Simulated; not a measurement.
# Cs on Al(110), longbridge start, 2x2 cell: work function, bands and core levels

Wanted: core-level shifts and unfolded surface bands for Cs on Al(110), longbridge start, 2x2 cell. Spin–orbit coupling is left out of the bands throughout.

Main program and level: unnamed code; DFT, PBE, plane-wave PAW, default files, scalar-relativistic.

### 1. Starting point

The cell holds 5 atoms: 5 Al. Its edges and angles: a = 4.040 Å, b = 2.857 Å, c = 20.713 Å, α = 90.0°, β = 90.0°, γ = 90.0°. It derives from Al. Vacuum lies along c.

### 2. The clean face

The clean face is the reference for what the added atoms change.

input.yaml reads:

```yaml
crystal:
  lattice:
    - [4.04, 0.0, 0.0]
    - [0.0, 2.856711396, 0.0]
    - [0.0, 0.0, 20.713422792]
  atoms:
    - { symbol: Al, position: [0.0, 0.0, 0.637915951] }
    - { symbol: Al, position: [0.5, 0.5, 0.568957975] }
    - { symbol: Al, position: [0.0, 0.0, 0.5] }
    - { symbol: Al, position: [0.5, 0.5, 0.431042025] }
    - { symbol: Al, position: [0.0, 0.0, 0.362084049] }
kpoints:
  mp_grid: { grid: [10, 14, 1] }
scf:
  occupations: { method: fermi_dirac, width: 0.05 }
  n_extra_bands: 12
hamiltonian:
  xc: pbe
  pseudopotentials: { kind: paw }
output:
  forces: true
  write_potential: true
  volumetric_format: []
  dos:
    projected: true
    de: 0.05
    e_range: [-30, 12]
    method: { smearing: { sigma: 0.1, scheme: gaussian } }
efield:
  axis: 3
  dipole_correction: true
relax:
  f_tol: 0.03
  max_steps: 50
  constraints: [{ sites: [2, 3, 4] }]
```

Launch:

```bash
dft run input.yaml --threads 4 --pin off --max-ram 12288MiB --backend cpu --events-out ev --progress --plain --runs-dir out
```

Numbers of over 12 decimals in the logs are rounded to 6 here.

What it wrote:

```text
scf.n_extra_bands = 12 over 8 filled bands (N_el = 15.0): the run solves 20 bands
Engine: dft, x86_64-unknown-linux-gnu
Pseudopotentials: kind: paw
Pseudopotential: Al, paw, valence charge 3, recommended cutoff 420 eV (normal), Al.paw
Functional definition: PBE
  parameter kappa = 0.804
  parameter beta = 0.066725
  exchange = pbe_x(kappa = kappa, mu = beta*pi^2/3)
  correlation = pbe_c(beta = beta)
Crystal: 5 atoms, lattice volume = 239.056 Å³
Basis set: ecut = 420 eV, 4701 PW (Γ), exchange–correlation on 60×40×288 points (8 copies of the dense FFT grid, shifted against one another)
Bands: 20, of which v1, the nominal top of the filled ones, is band 8 counted from 1 (7 counted from 0)
Symmetry: 4 space group operations
k-points: 48 of 140
Non-local potential: Al, projectors of the file, l = 0: 2, l = 1: 2, l = 2: 1
PAW form: soft (Blöchl's): semilocal exchange-correlation on the pseudo side does not see the compensation charge
PAW one-centre angular grid: Al, 110 points (default); XC on 64 Gauss nodes
Initial density: superposition of atomic densities (neutral atoms: chi_scale 0, normalization atom), corrected by the library's trained network
Initial wavefunctions: pseudopotential atomic-orbital guess
Functional: x = pbe(κ = 0.804, μ = 0.219515), c = pbe(β = 0.066725)
SCF iter   1: F=—  HF=-2686.119539 eV  |F-HF|=—  |Δ(HF+E_count)|=         —  Δρ=1.16e-3  dr2=7.16e-3  ethr=1.77e-3  p=0.000 e·Å  D=2.99e-14 V/Å  ΔV_dip=-0.00 eV  dr2_dipole=3.52e-9  V_vac-E_F(+/−)=3.93/3.93 eV  ⟨swp⟩=8.6  Hψ=6964  notcnv=0  defer=47
efield: sawtooth ramp at fractional position 0.9500 (placed from the atoms, in the widest stretch of the axis that holds none; the zero of the levels goes with the place), width 0.1000; the density the first Hamiltonian is built on has a dipole p = 0.000 e·Å; the dipole correction subtracts the counter field D = 2.99e-14 V/Å, which shifts the + side's vacuum level by -0.00 eV against the − side's; the planar-averaged density in the ramp window peaks in size at 6.9e-5 e/Å³
preconditioner: auto → LDOS  [metal: Δε(μ)=0.082 eV  Ē_g=8.169 eV  σ=0.050 eV  W_gap=0.37  n_scr=20 (ndim 8)  ℏωp=9.3 eV  f_vac=0.499  D(μ)=1.21/eV (n_scr^D=6)  β→1.0]
SCF iter   2: F=—  HF=-2686.120031 eV  |F-HF|=—  |Δ(HF+E_count)|=   4.92e-4  Δρ=3.15e-4  dr2=1.13e-3  ethr=4.77e-5  p=0.000 e·Å  D=2.53e-6 V/Å  ΔV_dip=-0.00 eV  dr2_dipole=2.11e-8  V_vac-E_F(+/−)=3.91/3.91 eV  ⟨swp⟩=3.1  Hψ=2027  notcnv=0  defer=195
SCF iter   3: F=—  HF=-2686.120002 eV  |F-HF|=—  |Δ(HF+E_count)|=   2.91e-5  Δρ=1.07e-4  dr2=3.22e-4  ethr=7.50e-6  p=0.000 e·Å  D=3.58e-6 V/Å  ΔV_dip=-0.00 eV  dr2_dipole=6.91e-9  V_vac-E_F(+/−)=3.94/3.94 eV  ⟨swp⟩=1.9  Hψ=959  notcnv=0  defer=195
iter 4 did not close the SCF: its close was put off for the readings that it lacked (scf_convergence_deferred on its scf_iter line)
SCF iter   4: F=-2686.119968 eV  HF=-2686.119979 eV  |F-HF|=1.07e-5  |Δ(HF+E_count)|=   2.34e-5  Δρ=4.16e-5  dr2=1.68e-5  ethr=2.15e-6  p=0.000 e·Å  D=1.83e-7 V/Å  ΔV_dip=-0.00 eV  dr2_dipole=4.36e-10  V_vac-E_F(+/−)=3.93/3.93 eV  ⟨swp⟩=1.5  Hψ=871  notcnv=0  defer=195
iter 5 did not close the SCF: its close was put off for the readings that it lacked (scf_convergence_deferred on its scf_iter line)
SCF iter   5: F=-2686.119977 eV  HF=-2686.119977 eV  |F-HF|=2.89e-7  |Δ(HF+E_count)|=   1.55e-6  Δρ=1.11e-5  dr2=8.88e-7  ethr=1.12e-7  p=-0.000 e·Å  D=-7.28e-8 V/Å  ΔV_dip=0.00 eV  dr2_dipole=8.91e-13  V_vac-E_F(+/−)=3.93/3.93 eV  ⟨swp⟩=2.0  Hψ=983  notcnv=0  defer=195
SCF iter   6: F=-2686.119977 eV  HF=-2686.119977 eV  |F-HF|=8.59e-9  |Δ(HF+E_count)|=   1.55e-7  Δρ=1.70e-6  dr2=2.52e-8  ethr=5.92e-9  p=0.000 e·Å  D=1.47e-8 V/Å  ΔV_dip=-0.00 eV  dr2_dipole=2.36e-11  V_vac-E_F(+/−)=3.93/3.93 eV  ⟨swp⟩=13.7  Hψ=6765  notcnv=0
SCF 1 converged in 6 iterations: F = -2686.119977 eV  dr2 = 2.52e-8
  greatest PAW one-centre occupation: 0.486 electrons in one spin orbital (limit 2), on the Al atom at site 0 (counted from 0), in its partial waves of l = 0
relax step   1: F+E_penalty+E_count = -2686.11997722 eV  Δ(F+E_penalty+E_count) = +0.000e0 eV  max|allowed force component| = 2.312e-1 eV/Å  Δτ_max = 0.0000 Å  (6 SCF iters, dr2 threshold 2.25e-5 eV, accepted)
Initial density: handed on by an earlier stage of this run
Initial wavefunctions: those handed on with the density
iter 1 solved again at ethr=8.52e-5 eV; its pass at ethr=3.10e-3 eV (dr2=1.28e-2 eV) is discarded
SCF iter   1: F=—  HF=-2686.130650 eV  |F-HF|=—  |Δ(HF+E_count)|=         —  Δρ=1.25e-3  dr2=1.80e-2  ethr=8.52e-5  p=0.000 e·Å  D=6.49e-9 V/Å  ΔV_dip=-0.00 eV  dr2_dipole=3.64e-4  V_vac-E_F(+/−)=3.95/3.95 eV  ⟨swp⟩=2.2  Hψ=4997  notcnv=0  defer=211
efield: sawtooth ramp at fractional position 0.9500 (handed on by an earlier solve), width 0.1000; the density the first Hamiltonian is built on has a dipole p = 0.000 e·Å; the dipole correction subtracts the counter field D = 6.49e-9 V/Å, which shifts the + side's vacuum level by -0.00 eV against the − side's; the planar-averaged density in the ramp window peaks in size at 1.9e-6 e/Å³
eigensolver tolerance schedule calibrated: the retry pair's looser diagonalisation under-reported the residual by θ = 0.29 (0.19/decade); ethr = c·dr2/N_el runs at the constant in force after the calibration composes with the one it found (an armed cap, an earlier calibration), c = 2.9e-2
preconditioner: auto → LDOS  [metal: Δε(μ)=0.035 eV  Ē_g=8.217 eV  σ=0.050 eV  W_gap=0.17  n_scr=20 (ndim 8)  ℏωp=9.3 eV  f_vac=0.505  D(μ)=1.21/eV (n_scr^D=6)  β→1.0]
SCF iter   2: F=—  HF=-2686.129950 eV  |F-HF|=—  |Δ(HF+E_count)|=   7.00e-4  Δρ=9.30e-4  dr2=1.38e-2  ethr=3.48e-5  p=0.004 e·Å  D=3.35e-3 V/Å  ΔV_dip=-0.07 eV  dr2_dipole=3.40e-5  V_vac-E_F(+/−)=3.86/3.93 eV  ⟨swp⟩=2.1  Hψ=1500  notcnv=0  defer=211
SCF iter   3: F=—  HF=-2686.127579 eV  |F-HF|=—  |Δ(HF+E_count)|=   2.37e-3  Δρ=1.44e-4  dr2=3.76e-4  ethr=2.67e-5  p=-0.002 e·Å  D=-1.15e-3 V/Å  ΔV_dip=0.02 eV  dr2_dipole=1.05e-4  V_vac-E_F(+/−)=3.96/3.94 eV  ⟨swp⟩=2.4  Hψ=1300  notcnv=0  defer=211
SCF iter   4: F=—  HF=-2686.127764 eV  |F-HF|=—  |Δ(HF+E_count)|=   1.85e-4  Δρ=4.88e-5  dr2=3.88e-5  ethr=7.25e-7  p=-0.001 e·Å  D=-4.56e-4 V/Å  ΔV_dip=0.01 eV  dr2_dipole=1.78e-5  V_vac-E_F(+/−)=3.95/3.94 eV  ⟨swp⟩=2.4  Hψ=1279  notcnv=0  defer=211
SCF iter   5: F=-2686.127766 eV  HF=-2686.127766 eV  |F-HF|=2.83e-7  |Δ(HF+E_count)|=   1.84e-6  Δρ=9.88e-6  dr2=4.35e-7  ethr=6.45e-9  p=-0.001 e·Å  D=-7.66e-4 V/Å  ΔV_dip=0.02 eV  dr2_dipole=2.10e-10  V_vac-E_F(+/−)=3.96/3.94 eV  ⟨swp⟩=14.7  Hψ=7005  notcnv=0
SCF 2 converged in 5 iterations: F = -2686.127766 eV  dr2 = 4.35e-7
  greatest PAW one-centre occupation: 0.486 electrons in one spin orbital (limit 2), on the Al atom at site 4 (counted from 0), in its partial waves of l = 0
relax step   2: F+E_penalty+E_count = -2686.12776637 eV  Δ(F+E_penalty+E_count) = -7.789e-3 eV  max|allowed force component| = 7.217e-2 eV/Å  Δτ_max = 0.1059 Å  (5 SCF iters, dr2 threshold 3.34e-6 eV, accepted)
SCF iter   1: F=—  HF=-2686.129498 eV  |F-HF|=—  |Δ(HF+E_count)|=         —  Δρ=3.89e-4  dr2=1.83e-3  ethr=1.05e-4  p=-0.001 e·Å  D=-7.66e-4 V/Å  ΔV_dip=0.02 eV  dr2_dipole=4.94e-5  V_vac-E_F(+/−)=3.95/3.94 eV  ⟨swp⟩=2.9  Hψ=2610  notcnv=0  defer=206
efield: sawtooth ramp at fractional position 0.9500 (handed on by an earlier solve), width 0.1000; the density the first Hamiltonian is built on has a dipole p = -0.001 e·Å; the dipole correction subtracts the counter field D = -7.66e-4 V/Å, which shifts the + side's vacuum level by +0.02 eV against the − side's; the planar-averaged density in the ramp window peaks in size at 1.8e-6 e/Å³
preconditioner: auto → LDOS  [metal: Δε(μ)=0.084 eV  Ē_g=8.183 eV  σ=0.050 eV  W_gap=0.40  n_scr=20 (ndim 8)  ℏωp=9.3 eV  f_vac=0.502  D(μ)=1.20/eV (n_scr^D=6)  β→1.0]
SCF iter   2: F=—  HF=-2686.129416 eV  |F-HF|=—  |Δ(HF+E_count)|=   8.14e-5  Δρ=2.93e-4  dr2=1.80e-3  ethr=1.22e-5  p=-0.002 e·Å  D=-1.87e-3 V/Å  ΔV_dip=0.04 eV  dr2_dipole=4.84e-5  V_vac-E_F(+/−)=3.98/3.94 eV  ⟨swp⟩=2.5  Hψ=1768  notcnv=0  defer=206
SCF iter   3: F=—  HF=-2686.129140 eV  |F-HF|=—  |Δ(HF+E_count)|=   2.76e-4  Δρ=4.24e-5  dr2=3.10e-5  ethr=1.20e-5  p=-0.001 e·Å  D=-5.50e-4 V/Å  ΔV_dip=0.01 eV  dr2_dipole=7.82e-6  V_vac-E_F(+/−)=3.95/3.94 eV  ⟨swp⟩=1.9  Hψ=909  notcnv=0  defer=206
SCF iter   4: F=—  HF=-2686.129349 eV  |F-HF|=—  |Δ(HF+E_count)|=   2.09e-4  Δρ=2.29e-5  dr2=9.90e-6  ethr=2.07e-7  p=-0.001 e·Å  D=-6.30e-4 V/Å  ΔV_dip=0.01 eV  dr2_dipole=1.38e-6  V_vac-E_F(+/−)=3.95/3.94 eV  ⟨swp⟩=2.3  Hψ=1063  notcnv=0  defer=206
SCF iter   5: F=—  HF=-2686.129348 eV  |F-HF|=—  |Δ(HF+E_count)|=   1.23e-6  Δρ=6.53e-6  dr2=4.98e-7  ethr=6.60e-8  p=-0.001 e·Å  D=-6.02e-4 V/Å  ΔV_dip=0.01 eV  dr2_dipole=1.82e-8  V_vac-E_F(+/−)=3.95/3.94 eV  ⟨swp⟩=1.5  Hψ=862  notcnv=0  defer=206
SCF iter   6: F=-2686.129348 eV  HF=-2686.129348 eV  |F-HF|=1.70e-8  |Δ(HF+E_count)|=   7.66e-8  Δρ=1.76e-6  dr2=2.95e-8  ethr=6.67e-10  p=-0.001 e·Å  D=-5.95e-4 V/Å  ΔV_dip=0.01 eV  dr2_dipole=1.41e-9  V_vac-E_F(+/−)=3.95/3.94 eV  ⟨swp⟩=14.2  Hψ=6281  notcnv=0
SCF 3 converged in 6 iterations: F = -2686.129348 eV  dr2 = 2.95e-8
relax step   3: F+E_penalty+E_count = -2686.12934829 eV  Δ(F+E_penalty+E_count) = -1.582e-3 eV  max|allowed force component| = 9.191e-3 eV/Å  Δτ_max = 0.0261 Å  (6 SCF iters, accepted)
NSCF: frozen V_eff on 48 k-points
the search or the solves at the SCF's close seem to have found levels that the self-consistency loop had missed (the run counts 1). By its estimate they hold under 1e-12 electrons; where the run keeps them, the occupations were computed again with them
WARN: The output density's exchange-correlation potential varies sharply where the density is thin. Do not read a vacuum level from v_tot or v_xc, or from such a field of the output density. On a cell that repeats whose density bears no net charge and no dipole along the vacuum's axis use v_es (v_loc + v_h of the components); under efield.dipole_correction with no amplitude use v_es + v_field, which holds any externa [...]
SCF converged after 6 iterations
Free energy (F): -2686.129348 eV
Harris-Foulkes:  -2686.129348 eV  (|F-HF|=1.70e-8)
Internal energy: -2686.118474 eV  (E = F + TS)
E sigma→0 (E₀):  -2686.123911 eV
Entropy (-TS):   -0.010874 eV (-2.175 meV/atom)
Fermi energy:    0.254138 eV
Dipole field:    D = -0.000641 V/Å  (p = -0.000847 e·Å, saw-weighted, corrected)
Work function:   Φ+ = 3.9512 eV   Φ− = 3.9379 eV
Levels:          The Fermi level and band energies are counted from a zero that moves with the ramp; work functions are not
--- Per-component energies (eV) ---
  E_band       = -58.500524
  E_kinetic    = 107.408944
  E_local      = -2547.551005  (includes V_loc(G=0)·N_el)
  E_nonlocal   = 52.624563
  E_hartree    = 1243.384495
  E_xc         = -194.795620
  E_vxc        = -139.536821  (∫ρ·V_xc dr)
  E_paw        = -2336.535294  (= ΣΔE_a)
  E_vpaw       = -18.210691  (= ΣTr[D̂ρ^β])
  E_aug_tail   = -0.000011  (compensation charges beyond the density's cutoff)
  E_efield     = 0.000000  (sawtooth field / dipole correction)
  E_vefield    = -0.000167  (∫n·V_field dr)
  E_ewald      = 989.345453
  E_smearing   = -0.010874  (= −TS)
  E_closure    = -0.000000  (closes the sum)
  Σ components = -2686.129348   (vs F -2686.129348, Δ=0.00e0)
--- Forces (eV/Å), atoms counted from 1 ---
  atom   1  Al     0.00000000     0.00000000    -0.00053790
  atom   2  Al     0.00000000     0.00000000     0.00919120
  atom   3  Al     0.00000000     0.00000000    -0.15477723
  atom   4  Al     0.00000000     0.00000000    -0.07206202
  atom   5  Al     0.00000000     0.00000000     0.21816853
  max |Σ_I F_I| component: 1.74e-5 eV/Å
--- Band table (eV; the first three rows and the last of 48) ---
  k-point 0: bands = [... 4 lower, -2.2390, -0.8325, -0.6061, -0.5440, 0.9600, 1.9611, 2.2686, 3.5593, ... 8 higher]
  k-point 1: bands = [... 4 lower, -2.1544, -0.7464, -0.5216, -0.4605, 1.0451, 2.0457, 2.3444, 3.6160, ... 8 higher]
  k-point 2: bands = [... 4 lower, -1.9010, -0.5003, -0.2680, -0.2159, 1.2936, 2.2995, 2.4112, 2.5290, ... 8 higher]
  k-point 47: bands = [... 4 lower, -2.4293, -2.4273, -2.2389, -1.1171, -0.5273, 0.5844, 0.9245, 1.0878, ... 8 higher]
--- Relaxed structure (3 steps of the walk, 3 accepted, 0 SCFs on fresh bases) ---
  F+E_penalty+E_count = -2686.12934829 eV   max|allowed force component| = 9.191e-3 eV/Å
  atoms:
    - { symbol: Al, position: [0.0, 0.0, 0.634066] }
    - { symbol: Al, position: [0.5, 0.5, 0.568595] }
    - { symbol: Al, position: [0.0, 0.0, 0.5] }
    - { symbol: Al, position: [0.5, 0.5, 0.431042] }
    - { symbol: Al, position: [0.0, 0.0, 0.362084049] }
```

It took 7.7 s on 4 threads of Intel Xeon 6975P-C (Granite Rapids), shared host; peak memory 0.75 GiB; 25 s of CPU time.

The steps of the relaxation:

| step | energy less that of the first step (eV) | largest force component (eV/Å) |
| --- | --- | --- |
| 1 | 0.0000 | 0.2312 |
| 2 | -0.0078 | 0.0722 |
| 3 | -0.0094 | 0.0092 |

The run keeps the 4 symmetry operations that it works with, so distortions that break them were not tested.

The atoms that moved most (Å):

| atom | dx | dy | dz | length |
| --- | --- | --- | --- | --- |
| Al1 | 0.000 | 0.000 | -0.080 | 0.080 |
| Al2 | 0.000 | 0.000 | -0.008 | 0.008 |

Final coordinates:

```xyz
5
Lattice="4.0400 0.0000 0.0000 0.0000 2.8567 0.0000 0.0000 0.0000 20.7134" Properties=species:S:1:pos:R:3
Al    0.0000    0.0000   13.1337
Al    2.0200    1.4284   11.7776
Al    0.0000    0.0000   10.3567
Al    2.0200    1.4284    8.9284
Al    0.0000    0.0000    7.5000
```

This step gave:

| Quantity | Value |
| --- | --- |
| free energy | -2686.1293 eV |
| energy at zero smearing | -2686.1239 eV |
| smearing term TS | 0.01087 eV |
| Fermi energy | 0.2541 eV |
| symmetry operations | 4 |
| zero of energy | Fermi level |
| share of occupied states in no projected shell | 0.0158 of the occupied states in the window |
| DOS at the Fermi level | 1.192 states/eV/cell |
| work function, upper face | 3.951 eV |
| work function, lower face | 3.938 eV |

Maxima picked by a test of local sharpness, so broad peaks and shoulders can be missing; peaks within 0.45 eV of a curve's cut are left out. Valence peaks, by row, the first 40 of 63 rows:

| photon energy (eV) | binding energy (eV) | height (% of the maximum within 13 eV) | main shell | its share (%) |
| --- | --- | --- | --- | --- |
| 21.2 | 10.25 | 36.03 | Al 3s | 92.52 |
| 21.2 | 9.8 | 34.49 | Al 3s | 88.94 |
| 21.2 | 8.4 | 58.75 | Al 3s | 85.44 |
| 21.2 | 7.35 | 58.8 | Al 3s | 83.36 |
| 21.2 | 6.05 | 83.75 | Al 3s | 84.23 |
| 21.2 | 5.45 | 81.9 | Al 3s | 85.14 |
| 21.2 | 4.8 | 95.37 | Al 3s | 84.91 |
| 21.2 | 4.2 | 85.85 | Al 3s | 83.42 |
| 21.2 | 3.2 | 100 | Al 3s | 80.19 |
| 21.2 | 2.7 | 89.01 | Al 3s | 76.66 |
| 21.2 | 1.8 | 83.32 | Al 3s | 73.41 |
| 21.2 | 0.85 | 90.26 | Al 3s | 79.38 |
| 60 | 10.25 | 24.78 | Al 3s | 68.82 |
| 60 | 9.8 | 26.45 | Al 3s | 59.23 |
| 60 | 8.35 | 50.21 | Al 3s | 52.32 |
| 60 | 7.35 | 53.06 | Al 3p | 51.04 |
| 60 | 6.6 | 46.14 | Al 3p | 51.67 |
| 60 | 6.05 | 74.64 | Al 3s | 50.94 |
| 60 | 5.45 | 71.89 | Al 3s | 52.12 |
| 60 | 4.8 | 83.82 | Al 3s | 51.77 |
| 60 | 4.2 | 78.56 | Al 3p | 51.43 |
| 60 | 3.2 | 100 | Al 3p | 57.15 |
| 60 | 2.7 | 96.91 | Al 3p | 62.15 |
| 60 | 1.85 | 97.6 | Al 3p | 66.35 |
| 60 | 0.6 | 94.97 | Al 3p | 62.56 |
| 1487 | 10.25 | 37.82 | Al 3s | 95.04 |
| 1487 | 9.8 | 35.74 | Al 3s | 92.56 |
| 1487 | 8.4 | 60.02 | Al 3s | 90 |
| 1487 | 7.35 | 59.57 | Al 3s | 88.47 |
| 1487 | 6.05 | 84.9 | Al 3s | 89.09 |
| 1487 | 5.45 | 83.41 | Al 3s | 89.79 |
| 1487 | 4.8 | 97.01 | Al 3s | 89.61 |
| 1487 | 4.2 | 86.93 | Al 3s | 88.56 |
| 1487 | 3.2 | 100 | Al 3s | 86.21 |
| 1487 | 2.7 | 87.69 | Al 3s | 83.5 |
| 1487 | 1.8 | 80.94 | Al 3s | 80.94 |
| 1487 | 0.85 | 89.93 | Al 3s | 85.64 |
| 5415 | 10.25 | 40.68 | Al 3s | 98.88 |
| 5415 | 9.8 | 37.66 | Al 3s | 98.29 |
| 5415 | 8.4 | 61.97 | Al 3s | 97.65 |

The planar mean, electrostatic potential oscillates, so the rows of the table below give means over windows of 0.5 Å about each position, cut where the curve ends. Its maxima inside the range that stand out by 2 % of the span (Å: eV): 8.92: -4.24, 10.36: -4.28, 11.80: -4.38. Its minima: 8.20: -5.26, 9.64: -5.28, 11.08: -5.35, 12.51: -5.78.

From the Fermi level. Table of planar mean, electrostatic potential by z; means over each step:

| z (Å) | planar mean, electrostatic potential (eV) |
| --- | --- |
| 0.0 | 3.94 |
| 0.5 | 3.94 |
| 1.0 | 3.94 |
| 1.5 | 3.94 |
| 2.0 | 3.94 |
| 2.5 | 3.94 |
| 3.0 | 3.94 |
| 3.5 | 3.94 |
| 4.0 | 3.93 |
| 4.5 | 3.91 |
| 5.0 | 3.86 |
| 5.5 | 3.67 |
| 6.0 | 3.02 |
| 6.5 | 1.09 |
| 7.0 | -2.34 |
| 7.5 | -3.79 |
| 8.0 | -4.88 |
| 8.5 | -4.82 |
| 9.0 | -4.36 |
| 9.5 | -5.04 |
| 10.0 | -4.74 |
| 10.5 | -4.46 |
| 11.0 | -5.16 |
| 11.5 | -4.66 |
| 12.0 | -4.77 |
| 12.5 | -5.55 |
| 13.0 | -4.29 |
| 13.5 | -2.93 |
| 14.0 | 0.140 |
| 14.5 | 2.72 |
| 15.0 | 3.57 |
| 15.5 | 3.84 |
| 16.0 | 3.92 |
| 16.5 | 3.94 |
| 17.0 | 3.95 |
| 17.5 | 3.95 |
| 18.0 | 3.95 |
| 18.5 | 3.95 |
| 19.0 | 3.95 |
| 19.5 | 3.95 |
| 20.0 | 3.95 |
| 20.5 | 3.95 |

The spectra weight each projected shell by its atomic cross section (Dirac–Hartree–Slater) and angular factor, for linear light with the analyser at 0° from the polarisation. Broadening, on top of any smearing of the DOS itself: a Gaussian of 0.2 eV and a Lorentzian of 0.2 eV plus 0 times the binding energy (full widths), Fermi edge at 20 K. Each atom is damped by exp[−depth/(λ cos θ)], θ = 45° from the normal, λ from the universal curve. Curves are cut 10 eV under the photon energy, above any shell that the free atom's threshold puts out of reach, or at the lower edge of the window: 11.2 eV at 21.2 eV, 12.4 eV at 60 eV, 12.4 eV at 1486.7 eV, 12.4 eV at 5414.7 eV and 12.4 eV at 9251.7 eV. Dipole terms alone, which is rough above 3 keV; no background, satellites or final-state effects.

Share of each shell in the spectrum's area (%), by photon energy:

| shell | 21.2 eV | 60 eV | 1486.7 eV | 5414.7 eV | 9251.7 eV |
| --- | --- | --- | --- | --- | --- |
| Al 3s | 82.0 | 45.9 | 87.5 | 97.0 | 98.4 |
| Al 3p | 18.0 | 54.1 | 12.5 | 3.0 | 1.6 |

Cross sections used, in Mb an electron:

| shell | 21.2 eV | 60 eV | 1486.7 eV | 5414.7 eV | 9251.7 eV |
| --- | --- | --- | --- | --- | --- |
| Al 3s | 0.15 | 0.11 | 3.5e-4 | 1.3e-5 | 2.9e-6 |
| Al 3p | 0.070 | 0.084 | 4.0e-5 | 4.4e-7 | 5.9e-8 |

The DOS rests on a finite mesh, so a small value at the Fermi level is uncertain. At the Fermi level the DOS is 1.19 states/eV a cell, and on the broadened curves Al 3p holds 66 % of the total there.

(Part 1 of 5 ends here.)

[Logs are printed without paths, hosts, clocks, repeated set-up lines and the standing remarks that a program may print on its own settings, such as how far it seeks lower states.]

[Hosts, paths, dates, database ids (printed as entryN), source tags and the programs' standing remarks are cut or masked in the printed files.]

[Maps of the electrostatic potential energy from the program leave out the sawtooth potential of an applied field or a dipole correction, so their vacuum need not be flat; work functions include it.]
